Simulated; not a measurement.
**Si_Ga in GaN (F-43m), charge 0**

One charge state (0) of a substitutional impurity in GaN (F-43m), run in a cell of 54 host atoms with 1 Ga taken out and 1 Si put in.

Main program and level: unnamed code; plane-wave PAW DFT, r2SCAN; relaxation of all atoms of a supercell; PAW set soft_1.

**1. The starting structure**

The cell holds 54 atoms: 26 Ga, 27 N and 1 Si. Its edges and angles: a = 9.542 Å, b = 9.542 Å, c = 9.542 Å, α = 60.0°, β = 60.0°, γ = 60.0°. It derives from GaN (space group F-43m). Nearest the centre at fractional (0.333, 0.667, 0.667): Si35 at 0.00 Å, N30 at 1.95 Å, N18 at 1.95 Å, N34 at 1.95 Å, N36 at 1.95 Å, Ga33 at 3.18 Å, Ga51 at 3.18 Å, Ga29 at 3.18 Å.

Coordinates:

```xyz
54
Lattice="0.0000 6.7473 6.7473 6.7473 0.0000 6.7473 6.7473 6.7473 0.0000" Properties=species:S:1:pos:R:3 pbc="T T T"
Ga    0.0000    0.0000    0.0000
N     1.1245    1.1245    1.1245
Ga    2.2491    2.2491    0.0000
N     3.3736    3.3736    1.1245
Ga    4.4982    4.4982    0.0000
N     5.6227    5.6227    1.1245
Ga    2.2491    0.0000    2.2491
N     3.3736    1.1245    3.3736
Ga    4.4982    2.2491    2.2491
N     5.6227    3.3736    3.3736
Ga    6.7473    4.4982    2.2491
N     7.8718    5.6227    3.3736
Ga    4.4982    0.0000    4.4982
N     5.6227    1.1245    5.6227
Ga    6.7473    2.2491    4.4982
N     7.8718    3.3736    5.6227
Ga    8.9964    4.4982    4.4982
N    10.1209    5.6227    5.6227
Ga    0.0000    2.2491    2.2491
N     1.1245    3.3736    3.3736
Ga    2.2491    4.4982    2.2491
N     3.3736    5.6227    3.3736
Ga    4.4982    6.7473    2.2491
N     5.6227    7.8718    3.3736
Ga    2.2491    2.2491    4.4982
N     3.3736    3.3736    5.6227
Ga    4.4982    4.4982    4.4982
N     5.6227    5.6227    5.6227
Ga    6.7473    6.7473    4.4982
N     7.8718    7.8718    5.6227
Ga    4.4982    2.2491    6.7473
N     5.6227    3.3736    7.8718
Ga    6.7473    4.4982    6.7473
N     7.8718    5.6227    7.8718
Si    8.9964    6.7473    6.7473
N    10.1209    7.8718    7.8718
Ga    0.0000    4.4982    4.4982
N     1.1245    5.6227    5.6227
Ga    2.2491    6.7473    4.4982
N     3.3736    7.8718    5.6227
Ga    4.4982    8.9964    4.4982
N     5.6227   10.1209    5.6227
Ga    2.2491    4.4982    6.7473
N     3.3736    5.6227    7.8718
Ga    4.4982    6.7473    6.7473
N     5.6227    7.8718    7.8718
Ga    6.7473    8.9964    6.7473
N     7.8718   10.1209    7.8718
Ga    4.4982    4.4982    8.9964
N     5.6227    5.6227   10.1209
Ga    6.7473    6.7473    8.9964
N     7.8718    7.8718   10.1209
Ga    8.9964    8.9964    8.9964
N    10.1209   10.1209   10.1209
```

The host's dielectric constants go in as inputs: 6.00 for the electrons alone, 10.56 with the ions, computed on the host (DFPT, PBEsol, on the r2SCAN cell), and a cell off the functional's own equilibrium shifts the ionic part.

The cell's shortest repeat is 9.5 Å.

The total moment is held at 1 μB.

**2. Relaxing the atoms, r2SCAN**

Random displacements of about 0.05 Å break the site symmetry at the start, so that the relaxation can reach a distorted minimum if there is one. Forces are taken on a 2×2×2 shifted mesh. The electron count is odd, so at least one spin is unpaired; this run locks the moment at 1 μB.

q0_M1.relax/input.yaml reads:

```yaml
crystal:
  lattice:
    - [0.0, 2.24909694, 2.24909694]
    - [2.24909694, 0.0, 2.24909694]
    - [2.24909694, 2.24909694, 0.0]
  atoms:
    - { symbol: Ga, position: [0.0, 0.0, 0.0] }
    - { symbol: "N", position: [0.25, 0.25, 0.25] }
  supercell: [3, 3, 3]
  defects: [{ substitution: { at: 34, symbol: Si } }]
basis:
  ecutwfc: 500
  xc_grid: 2
hamiltonian:
  xc: r2scan
  pseudopotentials: { kind: paw, paw: { folder: soft_1 } }
kpoints:
  mp_grid: { grid: [2, 2, 2], shift: [0.5, 0.5, 0.5] }
magnetization:
  spin_polarized: true
  initial_magnetization: 1
  spin_locking: { lock_magnetization: hard }
scf:
  occupations: { method: fixed }
  max_iter: 60
output:
  forces: true
  charged_corrections:
    epsilon: 6.0
    static_epsilon: 10.56
    defect_position: [0.333333, 0.666667, 0.666667]
relax:
  f_tol: 0.02
  max_steps: 60
  random_displacement: { amplitude: 0.05, seed: 5162 }
checkpoint:
  write: "../q0_M1.relax.run"
  compress: false
  write_wavefunctions: false
  write_every: 100000
```

The run is started by

```
dft run input.yaml --threads 8 --pin off --max-ram 18841MiB --backend cpu --events-out ev --progress --plain --runs-dir out
```

Numbers of over 12 decimals in the logs are rounded to 6 here.

Output:

```text
[... repeated set-up lines and file paths are left out, and long positions are rounded to six places ...]
Warning: This run holds its total moment fixed (magnetization.spin_locking.lock_magnetization: hard) and mixes its density by anderson or broyden (scf.mixing.algorithm, typed or taken by auto). [...]
Engine: dft, aarch64-unknown-linux-gnu
Pseudopotentials: kind: paw
Pseudopotential: Ga, paw, valence charge 13, recommended cutoff 500 eV (meta_gga), soft_1/Ga.paw
Pseudopotential: N, paw, valence charge 5, recommended cutoff 500 eV (meta_gga), soft_1/N.paw
Pseudopotential: Si, paw, valence charge 4, recommended cutoff 500 eV (meta_gga), soft_1/Si.paw
Functional definition: r2SCAN
  parameter k0 = 0.174
  parameter k1 = 0.065
  parameter a1 = 4.9479
  exchange = r2scan_x(k0 = k0, k1 = k1, a1 = a1)
  correlation = r2scan_c
Crystal: 54 atoms, lattice volume = 614.353 Å³
Basis set: ecut = 500 eV, 15593 PW (Γ), exchange–correlation on 144×144×144 points (8 copies of the dense FFT grid, shifted against one another)
Bands: 293, of which v1, the nominal top of the filled ones, is band 239 counted from 1 (238 counted from 0)
Symmetry: 1 space group operations
k-points: 4 of 8 (time reversal used)
Non-local potential: Ga, projectors of the file, l = 0: 2, l = 1: 2, l = 2: 3, l = 3: 1
Non-local potential: N, projectors of the file, l = 0: 2, l = 1: 2, l = 2: 1
Non-local potential: Si, projectors of the file, l = 0: 2, l = 1: 2, l = 2: 1
PAW form: soft (Blöchl's): semilocal exchange-correlation on the pseudo side does not see the compensation charge
PAW frozen core: Ga, regenerated for the run's functional (the file was generated under x = pbe(κ = 0.804, μ = 0.219515), c = pbe(β = 0.066725))
PAW frozen core: N, regenerated for the run's functional (the file was generated under x = pbe(κ = 0.804, μ = 0.219515), c = pbe(β = 0.066725))
PAW frozen core: Si, regenerated for the run's functional (the file was generated under x = pbe(κ = 0.804, μ = 0.219515), c = pbe(β = 0.066725))
PAW one-centre angular grid: Ga, 590 points (default); XC on 160 Gauss nodes
PAW one-centre angular grid: N, 302 points (default); XC on 160 Gauss nodes
PAW one-centre angular grid: Si, 302 points (default); XC on 160 Gauss nodes
Initial density: superposition of atomic densities (chi_scale 0.1, normalization cell, long waves kept (reshape's long-wave potential 0.11 eV rms))
Starting moments: Σ|m| = 1 μB on 54 of 54 sites
Initial wavefunctions: pseudopotential atomic-orbital guess
Functional: x = r2scan, c = r2scan; τ floored in thin density (d = 2e-4 eV/Å³)
SCF iter   1: F=—  HF=-109622.269732 eV  |F-HF|=—  |Δ(HF+E_count)|=         —  Δρ=5.91e-2 (↑5.69e-2 ↓5.91e-2)  dr2=7.09e1  dr2_τ=1.95e0  dr2_m=2.48e-2  M=1.000 μB ∫|m|=1.036 μB  β_m=1.20  ethr=3.10e-3  ⟨swp⟩=4.0  Hψ=6308  notcnv=0  defer=392
preconditioner: auto → Resta (q_TF=auto, 2.616 Å⁻¹)  ε∞=4.4  [insulator: Δε(μ)=0.592 eV  Ē_g=17.829 eV  n_scr=168 (ndim 8)  ℏωp=32.7 eV  f_vac=0.000  ε∞_Penn≈4.4]
spin=Collinear: Resta preconditioning applied to the charge; magnetization (m = ρ↑ − ρ↓) channel mixes plain (no charge-response kernel on spin).
SCF iter   2: F=—  HF=-109610.392671 eV  |F-HF|=—  |Δ(HF+E_count)|=    1.19e1  Δρ=3.69e-2 (↑3.69e-2 ↓3.63e-2)  dr2=2.52e1  dr2_τ=1.01e-1  dr2_m=1.05e-3  M=1.000 μB ∫|m|=1.070 μB  β_m=1.20  ethr=3.10e-3  ⟨swp⟩=2.0  Hψ=4423  notcnv=0  defer=402  κ⁻¹=1.0e0(r=1)
SCF iter   3: F=—  HF=-109608.043103 eV  |F-HF|=—  |Δ(HF+E_count)|=    2.35e0  Δρ=1.70e-2 (↑1.65e-2 ↓1.70e-2)  dr2=3.82e0  dr2_τ=2.30e-2  dr2_m=1.76e-3  M=1.000 μB ∫|m|=1.083 μB  β_m=1.20  ethr=3.10e-3  ⟨swp⟩=2.9  Hψ=3894  notcnv=0  defer=413  κ⁻¹=7.4e-2(r=2)
SCF iter   4: F=—  HF=-109607.993426 eV  |F-HF|=—  |Δ(HF+E_count)|=   4.97e-2  Δρ=9.63e-3 (↑9.63e-3 ↓9.36e-3)  dr2=1.22e0  dr2_τ=1.17e-2  dr2_m=4.15e-4  M=1.000 μB ∫|m|=1.076 μB  β_m=1.20  ethr=8.01e-4  ⟨swp⟩=2.1  Hψ=2581  notcnv=0  defer=414  κ⁻¹=9.5e-3(r=3)
SCF iter   5: F=—  HF=-109607.922347 eV  |F-HF|=—  |Δ(HF+E_count)|=   7.11e-2  Δρ=2.22e-3 (↑2.22e-3 ↓1.79e-3)  dr2=7.17e-2  dr2_τ=3.95e-4  dr2_m=9.91e-4  M=1.000 μB ∫|m|=1.073 μB  β_m=1.20  ethr=2.55e-4  ⟨swp⟩=2.2  Hψ=2716  notcnv=0  defer=418  κ⁻¹=3.6e-4(r=4)
SCF iter   6: F=—  HF=-109607.947567 eV  |F-HF|=—  |Δ(HF+E_count)|=   2.52e-2  Δρ=1.82e-3 (↑1.53e-3 ↓1.82e-3)  dr2=2.95e-2  dr2_τ=1.97e-4  dr2_m=2.20e-4  M=1.000 μB ∫|m|=1.079 μB  β_m=1.20  ethr=1.50e-5  ⟨swp⟩=3.0  Hψ=3880  notcnv=0  defer=420  κ⁻¹=2.6e-4(r=5)
SCF iter   7: F=—  HF=-109607.968423 eV  |F-HF|=—  |Δ(HF+E_count)|=   2.09e-2  Δρ=7.47e-4 (↑7.47e-4 ↓6.48e-4)  dr2=5.31e-3  dr2_τ=2.99e-5  dr2_m=7.56e-5  M=1.000 μB ∫|m|=1.078 μB  β_m=1.20  ethr=6.19e-6  ⟨swp⟩=2.5  Hψ=3880  notcnv=0  defer=420  κ⁻¹=5.4e-5(r=6)
SCF iter   8: F=—  HF=-109607.969961 eV  |F-HF|=—  |Δ(HF+E_count)|=   1.54e-3  Δρ=1.88e-4 (↑1.88e-4 ↓1.69e-4)  dr2=8.58e-4  dr2_τ=7.88e-6  dr2_m=6.24e-6  M=1.000 μB ∫|m|=1.076 μB  β_m=1.20  ethr=1.11e-6  ⟨swp⟩=2.0  Hψ=4268  notcnv=0  defer=420  κ⁻¹=1.6e-5(r=7)
SCF iter   9: F=—  HF=-109607.970001 eV  |F-HF|=—  |Δ(HF+E_count)|=   3.99e-5  Δρ=8.82e-5 (↑8.02e-5 ↓8.82e-5)  dr2=7.80e-5  dr2_τ=1.12e-6  dr2_m=4.00e-6  M=1.000 μB ∫|m|=1.076 μB  β_m=1.20  ethr=1.80e-7  ⟨swp⟩=2.1  Hψ=3861  notcnv=0  defer=420  κ⁻¹=2.1e-6(r=8)
SCF iter  10: F=—  HF=-109607.970183 eV  |F-HF|=—  |Δ(HF+E_count)|=   1.82e-4  Δρ=5.55e-5 (↑5.55e-5 ↓5.15e-5)  dr2=3.17e-5  dr2_τ=3.68e-7  dr2_m=1.13e-7  M=1.000 μB ∫|m|=1.076 μB  β_m=1.20  ethr=1.63e-8  ⟨swp⟩=2.0  Hψ=3858  notcnv=0  defer=420  κ⁻¹=1.2e-6(r=8)
SCF iter  11: F=—  HF=-109607.970267 eV  |F-HF|=—  |Δ(HF+E_count)|=   8.46e-5  Δρ=2.72e-5 (↑2.59e-5 ↓2.72e-5)  dr2=5.76e-6  dr2_τ=6.62e-8  dr2_m=5.32e-8  M=1.000 μB ∫|m|=1.076 μB  β_m=1.20  ethr=2.10e-9  ⟨swp⟩=2.0  Hψ=7707  notcnv=0  κ⁻¹=8.9e-7(r=8)
SCF iter  12: F=-109607.970287 eV  HF=-109607.970283 eV  |F-HF|=3.52e-6  |Δ(HF+E_count)|=   1.57e-5  Δρ=1.52e-5 (↑1.52e-5 ↓1.45e-5)  dr2=2.41e-6  dr2_τ=1.96e-8  dr2_m=9.01e-9  M=1.000 μB ∫|m|=1.076 μB  ethr=1.21e-9  ⟨swp⟩=3.0  Hψ=6060  notcnv=0
SCF 1 converged in 12 iterations: F = -109607.970287 eV  dr2 = 2.41e-6
  greatest PAW one-centre occupation: 0.994 electrons in one spin orbital (limit 2), on the Ga atom at site 32 (counted from 0), in its partial waves of l = 2
relax step   1: F+E_penalty+E_count = -109607.97028669 eV  Δ(F+E_penalty+E_count) = +0.000e0 eV  max|allowed force component| = 2.477e0 eV/Å  Δτ_max = 0.0000 Å  (12 SCF iters, dr2 threshold 1.00e-5 eV, accepted)
[... the SCF cycles and remarks between the steps are left out from here to the last step ...]
relax step   2: F+E_penalty+E_count = -109609.53803157 eV  Δ(F+E_penalty+E_count) = -1.568e0 eV  max|allowed force component| = 1.692e0 eV/Å  Δτ_max = 0.0922 Å  (8 SCF iters, dr2 threshold 1.00e-4 eV, accepted)
relax step   3: F+E_penalty+E_count = -109610.29966996 eV  Δ(F+E_penalty+E_count) = -7.616e-1 eV  max|allowed force component| = 5.077e-1 eV/Å  Δτ_max = 0.0803 Å  (7 SCF iters, dr2 threshold 1.00e-4 eV, accepted)
relax step   4: F+E_penalty+E_count = -109610.36569682 eV  Δ(F+E_penalty+E_count) = -6.603e-2 eV  max|allowed force component| = 2.668e-2 eV/Å  Δτ_max = 0.0372 Å  (7 SCF iters, dr2 threshold 2.32e-5 eV, accepted)
relax step   5: F+E_penalty+E_count = -109610.36569722 eV  Δ(F+E_penalty+E_count) = -4.002e-7 eV  max|allowed force component| = 2.671e-2 eV/Å  Δτ_max = 0.0000 Å  (4 SCF iters, accepted)
SCF iter   1: F=—  HF=-109610.365861 eV  |F-HF|=—  |Δ(HF+E_count)|=         —  Δρ=6.35e-5 (↑5.97e-5 ↓6.35e-5)  dr2=1.21e-4  dr2_τ=7.33e-5  dr2_m=8.58e-8  M=1.000 μB ∫|m|=1.087 μB  β_m=1.20  ethr=2.41e-7  ⟨swp⟩=2.0  Hψ=4541  notcnv=0  defer=419
SCF iter   2: F=—  HF=-109610.365897 eV  |F-HF|=—  |Δ(HF+E_count)|=   3.52e-5  Δρ=4.36e-5 (↑4.36e-5 ↓4.32e-5)  dr2=4.61e-5  dr2_τ=9.96e-8  dr2_m=4.54e-9  M=1.000 μB ∫|m|=1.087 μB  β_m=1.20  ethr=2.53e-8  ⟨swp⟩=2.0  Hψ=4276  notcnv=0  defer=394  κ⁻¹=1.0e0(r=1)
SCF iter   3: F=—  HF=-109610.365839 eV  |F-HF|=—  |Δ(HF+E_count)|=   5.79e-5  Δρ=2.36e-5 (↑2.31e-5 ↓2.36e-5)  dr2=1.18e-5  dr2_τ=3.41e-8  dr2_m=1.69e-9  M=1.000 μB ∫|m|=1.087 μB  β_m=1.20  ethr=9.66e-9  ⟨swp⟩=2.0  Hψ=2535  notcnv=0  defer=394  κ⁻¹=9.9e-2(r=2)
SCF iter   4: F=—  HF=-109610.365837 eV  |F-HF|=—  |Δ(HF+E_count)|=   1.64e-6  Δρ=5.82e-6 (↑5.82e-6 ↓5.80e-6)  dr2=7.60e-7  dr2_τ=4.44e-9  dr2_m=6.38e-10  M=1.000 μB ∫|m|=1.087 μB  β_m=1.20  ethr=2.48e-9  ⟨swp⟩=3.0  Hψ=3866  notcnv=0  defer=394  κ⁻¹=2.1e-3(r=3)
SCF iter   5: F=—  HF=-109610.365837 eV  |F-HF|=—  |Δ(HF+E_count)|=   1.45e-7  Δρ=3.25e-6 (↑3.25e-6 ↓3.23e-6)  dr2=2.51e-7  dr2_τ=1.08e-9  dr2_m=5.37e-10  M=1.000 μB ∫|m|=1.087 μB  β_m=1.20  ethr=1.59e-10  ⟨swp⟩=2.0  Hψ=3701  notcnv=0  defer=394  κ⁻¹=5.5e-4(r=4)
SCF iter   6: F=—  HF=-109610.365837 eV  |F-HF|=—  |Δ(HF+E_count)|=   6.16e-8  Δρ=1.57e-6 (↑1.37e-6 ↓1.57e-6)  dr2=5.17e-8  dr2_τ=2.53e-10  dr2_m=5.46e-10  M=1.000 μB ∫|m|=1.087 μB  β_m=1.20  ethr=2.10e-11  ⟨swp⟩=4.0  Hψ=6200  notcnv=0  κ⁻¹=1.8e-4(r=5)
SCF iter   7: F=-109610.365837 eV  HF=-109610.365837 eV  |F-HF|=2.30e-9  |Δ(HF+E_count)|=  4.37e-10  Δρ=5.39e-7 (↑5.39e-7 ↓4.48e-7)  dr2=4.74e-9  dr2_τ=2.19e-11  dr2_m=1.31e-10  M=1.000 μB ∫|m|=1.087 μB  ethr=1.08e-11  ⟨swp⟩=3.0  Hψ=4932  notcnv=0
SCF 6 converged in 7 iterations: F = -109610.365837 eV  dr2 = 4.74e-9
relax step   6: F+E_penalty+E_count = -109610.36583726 eV  Δ(F+E_penalty+E_count) = -1.400e-4 eV  max|allowed force component| = 3.440e-3 eV/Å  Δτ_max = 0.0016 Å  (7 SCF iters, accepted)
NSCF: frozen V_eff on 4 k-points
the band table was solved once a step of the walk had ended and its energy, with any forces and stress, was formed, with the checks that follow a solve (9259 applications of the Hamiltonian). They found nothing against the state; [...]
iter 1 solved again at ethr=1.00e-12 eV; its pass at ethr=3.10e-3 eV (dr2=4.74e-9 eV) is discarded
SCF iter   1: F=—  HF=-109610.365837 eV  |F-HF|=—  |Δ(HF+E_count)|=         —  Δρ=5.37e-7 (↑5.37e-7 ↓4.46e-7)  dr2=4.73e-9  dr2_τ=2.19e-11  dr2_m=1.31e-10  M=1.000 μB ∫|m|=1.087 μB  β_m=1.20  ethr=1.00e-12  ⟨swp⟩=2.0  Hψ=8396  notcnv=0
SCF iter   2: F=-109610.365837 eV  HF=-109610.365837 eV  |F-HF|=1.60e-9  |Δ(HF+E_count)|=   1.63e-9  Δρ=3.54e-7 (↑3.42e-7 ↓3.54e-7)  dr2=2.67e-9  dr2_τ=1.14e-11  dr2_m=5.44e-12  M=1.000 μB ∫|m|=1.087 μB  ethr=1.00e-12  ⟨swp⟩=2.0  Hψ=4284  notcnv=0
SCF 7 converged in 2 iterations: F = -109610.365837 eV  dr2 = 2.67e-9
NSCF: frozen V_eff on 4 k-points
the band table was solved once a step of the walk had ended and its energy, with any forces and stress, was formed, with the checks that follow a solve (7125 applications of the Hamiltonian). They found nothing against the state; [...]
SCF converged after 2 iterations
Stability not checked: this state was not tested for a lower state beside it, because the mixer in use, unlike msr1, does not test its closes by its own steps (another_mixer; see scf.mixing.algorithm and scf.lower_state_search)
Magnetization: 1.0000 μB (239.0000 up, 238.0000 down)
Absolute magnetization: 1.0411 μB (∫|ρ↑−ρ↓|, with the PAW one-centre terms)
Spin contamination: 0.0003 ħ² per cell (⟨S²⟩ above its minimum at these occupations)
Per-site moments (μB) at R_I (Å): [(0.0017566, 0.801754), (0.016823, 0.801500), (0.00170427, 0.801797), [... 51 left out ...]
Free energy (F): -109610.365837 eV
Harris-Foulkes:  -109610.365837 eV  (|F-HF|=1.60e-9)
Internal energy: -109610.365837 eV  (E = F + TS)
E sigma→0 (E₀):  -109610.365837 eV
Fermi energy:    12.637835 (↑ 13.103197, ↓ 9.287094) eV
--- Per-component energies (eV) ---
  E_band       = -400.753407
  E_kinetic    = 6426.976384
  E_local      = -37525.914894  (includes V_loc(G=0)·N_el)
  E_nonlocal   = -1326.639705
  E_hartree    = 23682.447266
  E_xc         = -3125.837401
  E_vxc        = -3778.404979  (∫ρ·V_xc dr)
  E_paw        = -56319.143309  (= ΣΔE_a)
  E_vpaw       = -11767.690061  (= ΣTr[D̂ρ^β])
  E_aug_tail   = 0.000496  (compensation charges beyond the density's cutoff)
  E_vtau       = 206.025878  (kinetic-family band-sum trace: ∫τ·v_τ [+ j·A + Jᵃ·Aᵃ] dr)
  E_ewald      = -41404.400293
  E_core_change = -17.854382  (= ΣΔE_core)
  E_smearing   = -0.000000  (= −TS)
  E_closure    = 0.000000  (closes the sum)
  Σ components = -109610.365837   (vs F -109610.365837, Δ=0.00e0)
--- Forces (eV/Å), atoms counted from 1 ---
  atom   1  Ga    -0.00160079    -0.00004991     0.00013666
  atom   2  N     -0.00120860     0.00034267     0.00064586
  [... 14 atoms left out ...]
  atom  17  Ga     0.00081413     0.00196192     0.00185318
  atom  18  N      0.00131810    -0.00242082    -0.00123705
  [... 6 atoms left out ...]
  atom  25  Ga    -0.00213291    -0.00267905     0.00282890
  [... 3 atoms left out ...]
  atom  29  Ga     0.00186884     0.00139990     0.00210322
  atom  30  N     -0.00279246     0.00182801    -0.00349503
  [... 2 atoms left out ...]
  atom  33  Ga     0.00165570     0.00175521     0.00136988
  atom  34  N     -0.00171753    -0.00289815     0.00202174
  atom  35  Si     0.00000921     0.00151355     0.00064094
  atom  36  N      0.00274379     0.00190537     0.00163087
  [... 10 atoms left out ...]
  atom  47  Ga     0.00279473    -0.00252885    -0.00150919
  [... 7 atoms left out ...]
  max |Σ_I F_I| component: 3.01e-3 eV/Å
--- Band table (eV; the first three rows and the last of 8) ---
  k-point 0 ↑: bands = ["-7.6033", "-7.0470", "-6.7601", "-6.6256", [... 285 left out ...] "18.8252", "18.9560", "19.7678", "19.8046"]
  k-point 1 ↑: bands = ["-7.5319", "-7.0301", "-6.8693", "-6.7427", [... 285 left out ...] "18.5261", "18.9761", "19.1285", "19.5041"]
  [... further k-points left out ...]
--- Relaxed structure (6 steps of the walk, 6 accepted, 0 SCFs on fresh bases) ---
  F+E_penalty+E_count = -109610.36583726 eV   max|allowed force component| = 3.440e-3 eV/Å
  atoms:
    - { symbol: Ga, position: [-0.000249, 0.000626, 0.000510] }
    - { symbol: N, position: [0.083287, 0.083625, 0.083512] }
    [... 14 atoms left out ...]
    - { symbol: Ga, position: [0.001782, 0.665676, 0.665555] }
    - { symbol: N, position: [0.104224, 0.743293, 0.743184] }
    [... 6 atoms left out ...]
    - { symbol: Ga, position: [0.332313, 0.335163, 0.000817] }
    [... 3 atoms left out ...]
    - { symbol: Ga, position: [0.332316, 0.335140, 0.665556] }
    - { symbol: N, position: [0.409943, 0.437590, 0.743177] }
    [... 2 atoms left out ...]
    - { symbol: Ga, position: [0.332316, 0.665674, 0.335024] }
    - { symbol: N, position: [0.409944, 0.743289, 0.437468] }
    - { symbol: Si, position: [0.333482, 0.666844, 0.666724] }
    - { symbol: N, position: [0.409946, 0.743294, 0.743176] }
    [... 10 atoms left out ...]
    - { symbol: Ga, position: [0.667580, 0.335158, 0.665551] }
    [... 7 atoms left out ...]
```

Run time: 5.5 min. Hardware: 8 threads of Arm Neoverse V2, shared host; peak memory 8.5 GiB.

Step by step:

| step | energy less that of the first step (eV) | largest force component (eV/Å) |
| --- | --- | --- |
| 1 | 0.0000 | 2.4773 |
| 2 | -1.5677 | 1.6922 |
| 3 | -2.3294 | 0.5077 |
| 4 | -2.3954 | 0.0267 |
| 5 | -2.3954 | 0.0267 |
| 6 | -2.3956 | 0.0034 |

The atoms that moved most (Å, from the sites as typed, ahead of the random displacement, the mean shift of all atoms taken out):

| atom | dx | dy | dz | length |
| --- | --- | --- | --- | --- |
| N30 | 0.093 | -0.093 | 0.093 | 0.161 |
| N34 | 0.093 | 0.093 | -0.093 | 0.161 |
| N18 | -0.093 | 0.093 | 0.093 | 0.161 |
| N36 | -0.093 | -0.093 | -0.093 | 0.161 |
| Ga53 | -0.016 | -0.003 | -0.003 | 0.017 |
| Ga31 | -0.003 | -0.003 | -0.016 | 0.017 |
| Ga23 | -0.003 | -0.016 | -0.003 | 0.017 |
| Ga25 | 0.016 | -0.003 | 0.003 | 0.017 |

The largest force component ends at 0.0034 eV/Å, within the tolerance of 0.02 eV/Å. The energy fell by 2.40 eV, counted from the randomly displaced start.

Neighbours of Si35 at the end:

| atom | distance (Å) |
| --- | --- |
| N30 | 1.786 |
| N34 | 1.786 |
| N18 | 1.786 |
| N36 | 1.787 |
| Ga33 | 3.176 |
| Ga17 | 3.176 |
| Ga29 | 3.176 |
| Ga21 | 3.176 |
| Ga5 | 3.176 |
| Ga13 | 3.176 |
| Ga25 | 3.176 |
| Ga51 | 3.177 |
| Ga47 | 3.177 |
| Ga23 | 3.177 |
| Ga31 | 3.177 |
| Ga53 | 3.177 |

(Part 1 of 2 ends here.)

[Logs are printed without paths, hosts, clocks, repeated set-up lines and the standing remarks that a program may print on its own settings, such as how far it seeks lower states.]

[Hosts, paths, dates, database ids (printed as entryN), source tags and the programs' standing remarks are cut or masked in the printed files.]

[A defect's name tells the site on which it was built; relaxed atoms can leave that site.]

[For some hosts the program warned that the k-mesh of the response run may be too coarse for force constants and the static dielectric constant; such warnings are not shown here.]
